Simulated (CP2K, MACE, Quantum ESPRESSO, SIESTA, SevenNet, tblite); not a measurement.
# Counterpoise by hand: WSe2 on Bi(0001) (45 atoms), CP2K double zeta, PBE+D3(BJ)

The cell holds 45 atoms (24 Bi, 7 W and 14 Se). Recipe: 1 layer(s) of WSe2 at its own lattice constant on a slab of Bi(0001) strained in the plane by up to 4.1 % to a common cell of 67 Å^2; gaps of 3.25 Å as starting values, 15 Å of vacuum, lowest layers held; not relaxed, displaced by a Gaussian of 0.01 Å. Lattice constants are starting values near those of PBE.

Calculated with CP2K 2026.2: PBE+D3(BJ); DZVP-UZH, GTH-PBE potentials, 600 Ry; k-points Γ. All runs use one cell and frozen positions; the face is 66.82 Å².

```
                                              run  free energy (eV)
                                       whole cell        -20174.228
                                 lower part alone         -3579.984
                                 upper part alone        -16592.345
lower part, with the upper part's basis functions         -3580.005
upper part, with the lower part's basis functions        -16592.389
```

**Question.** Find the interaction energy per area with and without counterpoise, and the basis set superposition error of each part.

**Working.**

Uncorrected: -20174.228 − (-3579.984) − (-16592.345) = -1.899 eV, or -28.4 meV/Å².

The added functions change the lower part by -3580.005 − (-3579.984) = -0.021 eV and the upper part by -16592.389 − (-16592.345) = -0.044 eV, both downwards, as a larger basis should.

Counterpoise: -20174.228 − (-3580.005) − (-16592.389) = -1.834 eV, or -27.4 meV/Å².

A plane-wave run of the same three cells (Quantum ESPRESSO, PBE+D3(BJ); plane waves, SSSP efficiency, 45/360 Ry; k-points Γ), whose basis doesn't follow the atoms, gives -1.951 eV, or -29.2 meV/Å². The uncorrected value lies 0.8 meV/Å² from it and the corrected one 1.7, on the same side.

Limits: the two programs also differ in potentials, and the geometry isn't a DFT minimum.

Wall times in the study that this comes from, which may hold more runs than are used here (PBE+D3(BJ), k-mesh 1×1×1), on shared hosts:

| program | run | formula | atoms | basis | hardware | runs | wall time |
| --- | --- | --- | --- | --- | --- | --- | --- |
| Quantum ESPRESSO's pw.x | SCF | Bi24W7Se14 | 45 | – | 4 MPI ranks of Arm Neoverse V2 | 1 | 22 min |
| Quantum ESPRESSO's pw.x | SCF | Bi | 24 | – | 4 MPI ranks of Arm Neoverse V2 | 1 | 3.2 min |
| Quantum ESPRESSO's pw.x | SCF | WSe2 | 21 | – | 4 MPI ranks of Arm Neoverse V2 | 1 | 3.1 min |

[Logs are printed without paths, hosts, clocks, repeated set-up lines and the standing remarks that a program may print on its own settings, such as how far it seeks lower states.]

[Hosts, paths, dates, database ids (printed as entryN), source tags and the programs' standing remarks are cut or masked in the printed files.]

[This study's Quantum ESPRESSO runs used version 7.5.]
